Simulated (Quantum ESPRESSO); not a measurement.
# Pb (Fm-3m): coupling and resistivity with EPW, part 3 of 5

Aim: the electron–phonon coupling and the phonon-limited resistivity of Pb (Fm-3m), by Wannier interpolation to fine meshes.

Quantum ESPRESSO 7.5; DFT LDA, scalar-relativistic, plane waves, PseudoDojo 0.4.1 norm-conserving pseudopotentials.

So far. Step 3 (Ground state): The Fermi level lies at 11.77 eV and the pressure is 0.004 GPa. Step 4 (Phonons on the coarse mesh): The lowest mode off the zone centre lies at 17.3 cm⁻¹ and the highest of all solved modes at 79.7 cm⁻¹, so the solved wavevectors are stable. The acoustic modes at the centre lie within 2.7 cm⁻¹ of zero before the sum rule is imposed.

## (7) Wannier functions and couplings

Projections Pb s, p start 4 Wannier functions; states up to 5.0 eV over the Fermi level are frozen. Hamiltonian, force constants and couplings go to real space.

The input, epw1.in:

```
--
 &inputepw
    prefix='x',
    outdir='./tmp',
    dvscf_dir='./save',
    elph=.true.,
    etf_mem=1,
    nbndsub=4,
    bands_skipped='exclude_bands = 1-5',
    use_ws=.true.,
    vme='wannier',
    asr_typ='crystal',
    nk1=12,
    nk2=12,
    nk3=12,
    nq1=6,
    nq2=6,
    nq3=6,
    amass(1)=207.2,
    epwwrite=.true.,
    epwread=.false.,
    wannierize=.true.,
    num_iter=300,
    dis_win_max=37.79,
    dis_froz_max=16.766,
    proj(1)='Pb:s;p',
    wdata(1)='dis_num_iter = 600',
    wdata(2)='guiding_centres = .true.',
    wdata(3)='num_print_cycles = 50',
    wdata(4)='dis_mix_ratio = 0.7',
    band_plot=.true.,
    filkf='path.dat',
    filqf='path.dat',
    fsthick=100.0,
    efermi_read=.true.,
    fermi_energy=11.7658,
 /
```

Started as:

```
$ OMP_NUM_THREADS=1 mpirun -n 16 epw.x -nk 16 -in epw1.in > epw1.out
```

The program printed:

```text
[the first part of the log is left out]
     Number of WS vectors for phonons      279
     Number of WS vectors for electron-phonon      279
     Maximum number of cores for efficient parallelization      279
     Inside velocity step 1
     Velocity matrix elements calculated
     Writing Hamiltonian, Dynamical matrix and EP vertex in Wann rep to file
     ===================================================================
     Memory usage:  VmHWM =       407Mb
                   VmPeak =      1007Mb
     ===================================================================
     Using q-mesh file: path.dat
     WARNING: q-point weigths do not add up to 1 [loadqmesh_serial]
     Size of q point mesh for interpolation:         36
     Using k-mesh file: path.dat
     WARNING: k-point weigths do not add up to 1 [loadkmesh_para]
     Size of k point mesh for interpolation:         36
     Fermi energy coarse grid =  11.768704 eV
     ===================================================================
     Fermi energy is read from the input file: Ef =  11.765800 eV
     ===================================================================
     Skipping    5 occupied bands:
     The Fermi level will be determined with   4.00000 electrons
              ibndmin =     1  ebndmin =    -0.387 eV
              ibndmax =     4  ebndmax =    19.546 eV
     Number of ep-matrix elements per pool :          144 ~=    1.12 Kb (@ 8 bytes/ DP)
     We only need to compute       36 q-points
     ===================================================================
     Memory usage:  VmHWM =       407Mb
                   VmPeak =      1007Mb
     ===================================================================
```

Run time: 12 min. Hardware: 16 MPI ranks of Arm Neoverse V2, shared host.

This step gave:

| Property | Result |
| --- | --- |
| r.m.s. error of the interpolated bands from 2 eV under to 1 eV over the Fermi level | 8.3 meV |
| largest error in that range | 16 meV |
| spreads of the Wannier functions | 1.671, 3.626, 3.626, 3.626 Å² |
| lowest interpolated frequency on the path | 0 cm⁻¹ |

Electronic bands along the path, in eV, zero at the Fermi level; # counts the bands kept:

```
          point      #1     #2     #3    #4     #5
              K   -6.91  -2.46  -1.35  3.00   6.66
        halfway  -10.29   0.62   2.33  6.89   9.87
              Γ  -12.15   7.63   7.63  7.63  10.17
        halfway  -10.90   0.75   6.54  6.54   9.32
              L   -8.31  -4.46   5.71  5.71   9.57
        halfway   -7.70  -3.50   1.40  3.32   9.03
              W   -6.71  -1.51  -1.51  0.20  11.17
0.40 of the way   -6.74  -2.75   0.13  0.67   8.55
              X   -6.81  -3.50   2.03  2.03   5.54
```

The same for Wannier interpolation:

```
point      #1     #2     #3    #4
    K   -6.91  -2.44  -1.34  3.01
    Γ  -12.15   7.72   7.72  7.72
    L   -8.31  -4.46   5.73  5.73
    W   -6.71  -1.51  -1.51  0.20
    X   -6.81  -3.50   2.03  2.03
```

The first set of electronic bands as a text plot (rows in eV, shown from -8.0 to 5.5 only):

```
    5.3 |      *                            ***                 *
    4.7 |    **      *
    4.1 |  **         **        *             ***
    3.6 | *        **                            **
    3.0 |*           *
    2.4 |         *              **            **  *
    1.9 |          **                                         ***
    1.3 |       **                               ** **       *
    0.7 |         *                *                  *    ***
    0.2 |      *                                   *   ******
   -0.4 |    ** **                                  **
   -0.9 |      *                    **                   **
   -1.5 |* ****                                       ***
   -2.1 | ***                         **              *  **
   -2.6 |*                                          **     **
   -3.2 |                               *          *         ***
   -3.8 |                                      ****             *
   -4.3 |                                ******
   -4.9 |
   -5.5 |
   -6.0 |
   -6.6 |                                             ***********
   -7.2 |**                                        ***
   -7.7 |  **                                  ****
         K                 Γ               L            W       X
```

The phonon branches at the labelled points (cm⁻¹):

```
          point  branch 1  branch 2  branch 3
              K        46        59        73
        halfway        27        43        60
              Γ         0         0         0
        halfway        24        24        59
              L        35        35        80
        halfway        38        55        74
              W        54        62        62
0.40 of the way        42        51        74
              X        38        38        70
```

The phonon branches as a text plot (rows in cm⁻¹):

```
     78 |                                ********
     75 |                               *        **        ***
     71 |******                                    *     **   ***
     68 | *    *                      **            **
     65 |  **   **                  **              ***
     61 |         *                                *  ***
     58 |*   **                    *
     55 |      *   **                            **    ****
     51 |            *           **                   *  ****
     48 | *     **                             **   **
     45 |* **                                                *
     41 |    **   *   **        *             *    *       ** **
     38 |      *   **                            **          ****
     35 |                                ********
     32 |       **   *  **    **        *
     28 |         *                 ****
     25 |             **           *
     22 |          **            **
     18 |            *  **
     15 |                 *  *  *
     12 |             **      **
      8 |                 *
      5 |               **   *
      2 |                 ***
         K                 Γ               L            W       X
```

Near the Fermi level the interpolated bands miss those of pw.x by 8 meV r.m.s. and 16 meV at most, each level matched to the nearest interpolated one; the r.m.s. value is under the 60 meV set for going on.

## (8) Coupling and Tc: fine k 20×20×20, q 10×10×10, width 0.15 eV, window 0.61 eV

The couplings are interpolated to a fine mesh near the Fermi level; their sum gives α²F and λ, and the linearised gap equation gives Tc.

The input, a2f-1.in:

```
--
 &inputepw
    prefix='x',
    outdir='./tmp',
    dvscf_dir='./save',
    elph=.true.,
    etf_mem=1,
    nbndsub=4,
    bands_skipped='exclude_bands = 1-5',
    use_ws=.true.,
    vme='wannier',
    asr_typ='crystal',
    nk1=12,
    nk2=12,
    nk3=12,
    nq1=6,
    nq2=6,
    nq3=6,
    amass(1)=207.2,
    epwwrite=.false.,
    epwread=.true.,
    wannierize=.false.,
    nkf1=20,
    nkf2=20,
    nkf3=20,
    nqf1=10,
    nqf2=10,
    nqf3=10,
    mp_mesh_k=.true.,
    ephwrite=.true.,
    eliashberg=.true.,
    liso=.true.,
    limag=.true.,
    tc_linear=.true.,
    tc_linear_solver='lapack',
    fsthick=0.61,
    degaussw=0.15,
    degaussq=0.5,
    nqstep=500,
    muc=0.13,
    wscut=0.3,
    nsiter=500,
    nstemp=7,
    temps=0.5 1.0 2.0 4.0 8.0 16.0 32.0,
 /
```

Started as:

```
$ OMP_NUM_THREADS=1 mpirun -n 16 epw.x -nk 16 -in a2f-1.in > a2f-1.out
```

The program printed:

```text
[the first part of the log is left out]
            Electron smearing (eV) =    0.150000000000000D+00
                 Fermi window (eV) =    0.610000000000000D+00
     Finish writing .ephmat files
     ===================================================================
     Memory usage:  VmHWM =        41Mb
                   VmPeak =       647Mb
     ===================================================================
     Finish writing dos file x.dos
     Finish writing phdos files x.phdos and x.phdos_proj
     ===================================================================
     Solve isotropic Eliashberg equations
     ===================================================================
     Finish reading freq file
                  Fermi level (eV) =     1.1761583025E+01
     DOS(states/spin/eV/Unit Cell) =     2.7700958713E-01
            Electron smearing (eV) =     1.5000000000E-01
                 Fermi window (eV) =     6.1000000000E-01
     Nr irreducible k-points within the Fermi shell =        73 out of       256
           1 bands within the Fermi window
     Finish reading egnv file
     Max nr of q-points =       336
     Finish reading ikmap files
     Start reading .ephmat files
     Finish reading .ephmat files
     a2f file is not found to estimate initial gap: calculating a2f files
     Finish reading a2f file
     Electron-phonon coupling strength =    1.1194670
     Estimated Tc using McMillan expression =   4.4287 K for muc =   0.1300
     Estimated Tc using Allen-Dynes modified McMillan expression =   4.7193 K
     Estimated Tc using SISSO machine learning model =   4.5832 K
     Estimated w_log =   5.3136 meV
     Estimated BCS superconducting gap using McMillan Tc =   0.6717 meV
     WARNING WARNING WARNING
     The code may crash since tempsmax =   32.000 K is larger than McMillan Tc =     4.429 K
     Start: Solving (isotropic) linearized Eliashberg equation with solver = lapack
     For the first Temp.    0.50  K
       Total number of frequency points nsiw(     1) =   1108
       Cutoff frequency wscut =     0.3001
     Superconducting transition temp. Tc is the one which has Max. eigenvalue close to 1
      -----------------------------------------------------------------
             Temp.       Max.         nsiw     wscut    Nr. of iters
             (K)       eigenvalue    (itemp)   (eV)      to Converge
      -----------------------------------------------------------------
             0.50      3.2540372     1108      0.3001        1
             1.00      2.5918692      554      0.3002        1
             2.00      1.9393189      277      0.3005        1
             4.00      1.3028994      139      0.3021        1
             8.00      0.7082861       69      0.3010        1
            16.00      0.2625042       35      0.3075        1
            32.00      0.0619210       17      0.3032        1
      -----------------------------------------------------------------
     Finish: Solving (isotropic) linearized Eliashberg equation
```

Elapsed: 60 s, on 16 MPI ranks; 16 min of CPU time.

Numbers from this step:

| Quantity | Value |
| --- | --- |
| coupling constant λ | 1.119 |
| log mean phonon energy ħω_log | 5.314 meV |
| density of states at the Fermi level | 0.2770 states/eV a spin and cell |
| Fermi level on the fine mesh | 11.76 eV |

The a2F by phonon energy; read off at these points:

```
phonon energy (meV)      a2F
              0.250   1.6e-4
              0.500  0.00105
              0.750  0.00398
              1.000  0.00948
              1.250   0.0146
              1.500   0.0151
              1.750   0.0139
              2.000   0.0224
              2.250   0.0483
              2.500   0.0840
              2.750    0.113
              3.000    0.133
              3.250    0.169
              3.500    0.240
              3.750    0.336
              4.000    0.445
              4.250    0.555
              4.500    0.623
              4.625    0.634
              4.750    0.632
              5.000    0.625
              5.250    0.614
              5.500    0.550
              5.750    0.460
              6.000    0.431
              6.250    0.464
              6.500    0.459
              6.750    0.373
              7.000    0.282
              7.250    0.258
              7.500    0.278
              7.750    0.305
              8.000    0.346
              8.250    0.451
              8.500    0.634
              8.750    0.808
              8.881    0.844
              9.000    0.818
              9.250    0.627
              9.500    0.362
              9.750    0.161
             10.000   0.0556
             10.250   0.0144
             10.500  0.00266
             10.750   3.4e-4
```

Tc lies where the eigenvalue is 1; mu* = 0.13. Eigenvalue against temperature:

```
T (K)  largest eigenvalue of the linearised gap equation
  0.5                                              3.254
    1                                              2.592
    2                                              1.939
    4                                              1.303
    8                                             0.7083
   16                                             0.2625
   32                                            0.06192
```

λ = 1.12 and ħω_log = 5.31 meV. The eigenvalue passes 1 near 5.7 K.

## (9) Resistivity: fine k 24×24×24, q 12×12×12, adaptive width, window 0.32 eV

The Boltzmann equation is solved by iteration on a fine mesh; only states within the window around the Fermi level enter.

The input, bte-1.in:

```
--
 &inputepw
    prefix='x',
    outdir='./tmp',
    dvscf_dir='./save',
    elph=.true.,
    etf_mem=1,
    nbndsub=4,
    bands_skipped='exclude_bands = 1-5',
    use_ws=.true.,
    vme='wannier',
    asr_typ='crystal',
    nk1=12,
    nk2=12,
    nk3=12,
    nq1=6,
    nq2=6,
    nq3=6,
    amass(1)=207.2,
    epwwrite=.false.,
    epwread=.true.,
    wannierize=.false.,
    nkf1=24,
    nkf2=24,
    nkf3=24,
    nqf1=12,
    nqf2=12,
    nqf3=12,
    mp_mesh_k=.true.,
    scattering=.true.,
    iterative_bte=.true.,
    epmatkqread=.false.,
    assume_metal=.true.,
    int_mob=.false.,
    carrier=.false.,
    ngaussw=-99,
    mob_maxiter=200,
    broyden_beta=0.7,
    fsthick=0.32,
    degaussw=0.0,
    nstemp=6,
    temps=150 200 273 300 400 500,
    restart=.false.,
    selecqread=.false.,
 /
```

Started as:

```
$ OMP_NUM_THREADS=1 mpirun -n 16 epw.x -nk 16 -in bte-1.in > bte-1.out
```

The program printed:

```text
[the first part of the log is left out]
     =============================================================================================
     Start solving iterative Boltzmann Transport Equation
     =============================================================================================
     Iteration number:         1
     =============================================================================================
       Temp     Fermi        DOS        Population SR                 Conductivity
        [K]      [eV]    [states/Ry] [carriers per cell]               [Ohm.cm]^-1
     =============================================================================================
      150.000  11.7409   0.31118E-01   0.88818E-15    0.210538E+06   -0.304391E-12    0.333691E-12
                                      -0.66336E-14   -0.423217E-12    0.210538E+06   -0.223328E-11
                                       0.82434E-14    0.214864E-12   -0.602271E-12    0.210538E+06
      200.000  11.7415   0.18706E-01  -0.44409E-15    0.159283E+06   -0.112315E-12   -0.109060E-12
                                       0.60507E-14    0.154637E-12    0.159283E+06   -0.114269E-11
                                       0.19290E-14   -0.537160E-13   -0.174821E-11    0.159283E+06
      273.000  11.7420   0.12787E-01   0.44409E-15    0.117101E+06    0.260441E-13   -0.130221E-12
                                      -0.17000E-14   -0.156265E-12    0.117101E+06    0.422403E-12
                                      -0.12629E-14   -0.214864E-12   -0.958750E-12    0.117101E+06
      300.000  11.7421   0.11814E-01   0.00000E+00    0.106617E+06    0.284858E-13    0.789463E-13
                                      -0.58842E-14    0.813879E-13    0.106617E+06    0.332063E-12
                                      -0.90206E-16    0.227886E-13   -0.276719E-13    0.106617E+06
      400.000  11.7424   0.99430E-02   0.66613E-15    0.798701E+05   -0.976655E-14   -0.113943E-12
                                      -0.51348E-15   -0.520883E-13    0.798701E+05    0.988863E-13
                                       0.15161E-14    0.000000E+00    0.249861E-12    0.798701E+05
      500.000  11.7426   0.90744E-02   0.11102E-15    0.636549E+05    0.134290E-13   -0.386593E-13
                                      -0.14710E-14   -0.651103E-13    0.636549E+05    0.456586E-12
                                      -0.38858E-15    0.773185E-13    0.403684E-12    0.636549E+05
                                                      0.210538E+06    Max error
     [...]
     Iteration number:        28
     =============================================================================================
       Temp     Fermi        DOS        Population SR                 Conductivity
        [K]      [eV]    [states/Ry] [carriers per cell]               [Ohm.cm]^-1
     =============================================================================================
      150.000  11.7409   0.31118E-01   0.17764E-14    0.216113E+06   -0.162776E-14    0.206725E-12
                                       0.16376E-14   -0.520883E-12    0.216113E+06    0.390662E-13
                                      -0.20817E-15    0.325552E-12   -0.105479E-11    0.216113E+06
      200.000  11.7415   0.18706E-01   0.00000E+00    0.163541E+06    0.149754E-12   -0.651103E-14
                                       0.11033E-13   -0.215678E-12    0.163541E+06   -0.355665E-12
                                      -0.28449E-14    0.253116E-12    0.275091E-12    0.163541E+06
      273.000  11.7420   0.12787E-01  -0.13323E-14    0.120259E+06   -0.131035E-12   -0.183123E-12
                                       0.12212E-14   -0.130221E-12    0.120259E+06   -0.134778E-11
                                      -0.49960E-14    0.260441E-13   -0.172542E-12    0.120259E+06
      300.000  11.7421   0.11814E-01   0.00000E+00    0.109495E+06    0.124524E-12    0.349968E-13
                                      -0.53499E-14   -0.111501E-12    0.109495E+06    0.170101E-12
                                      -0.17764E-14    0.488328E-13    0.716214E-13    0.109495E+06
      400.000  11.7424   0.99430E-02   0.44409E-15    0.820215E+05   -0.516813E-13   -0.777255E-13
                                      -0.47531E-15    0.455772E-13    0.820215E+05   -0.844400E-12
                                      -0.25119E-14   -0.618548E-13   -0.581924E-12    0.820215E+05
      500.000  11.7426   0.90744E-02  -0.22204E-15    0.653640E+05   -0.647034E-13    0.378454E-13
                                       0.26160E-14   -0.292997E-13    0.653640E+05   -0.231549E-12
                                      -0.10200E-14   -0.878990E-13   -0.258814E-12    0.653640E+05
                                                      0.717700E-06    Max error
```

Elapsed: 65 s, on 16 MPI ranks.

Numbers from this step:

```yaml
iterations: 28
resistivity_at_300_k: 9.133 μΩ cm
```

Resistivity, by row:

```
T (K)  rho_xx (μΩ cm)  rho_yy  rho_zz  relaxation-time approximation, mean of the axes (μΩ cm)
  150           4.627   4.627   4.627                                                     5.39
  200           6.115   6.115   6.115                                                     7.14
  273           8.315   8.315   8.315                                                    9.736
  300           9.133   9.133   9.133                                                     10.7
  400           12.19   12.19   12.19                                                    14.28
  500            15.3    15.3    15.3                                                    17.91
```

ρ(300 K) = 9.13 μΩ cm; the relaxation-time start gave 10.7. One mesh does not show convergence. The largest adaptive width printed is 0.61 eV, against a window of 0.32 eV outside which no state is counted.

[end of part 3 of 5]

[The logs of pw.x and epw.x are selected lines.]

[Logs are printed without paths, hosts, clocks, repeated set-up lines and the standing remarks that a program may print on its own settings, such as how far it seeks lower states.]

[Hosts, paths, dates, database ids (printed as entryN), source tags and the programs' standing remarks are cut or masked in the printed files.]
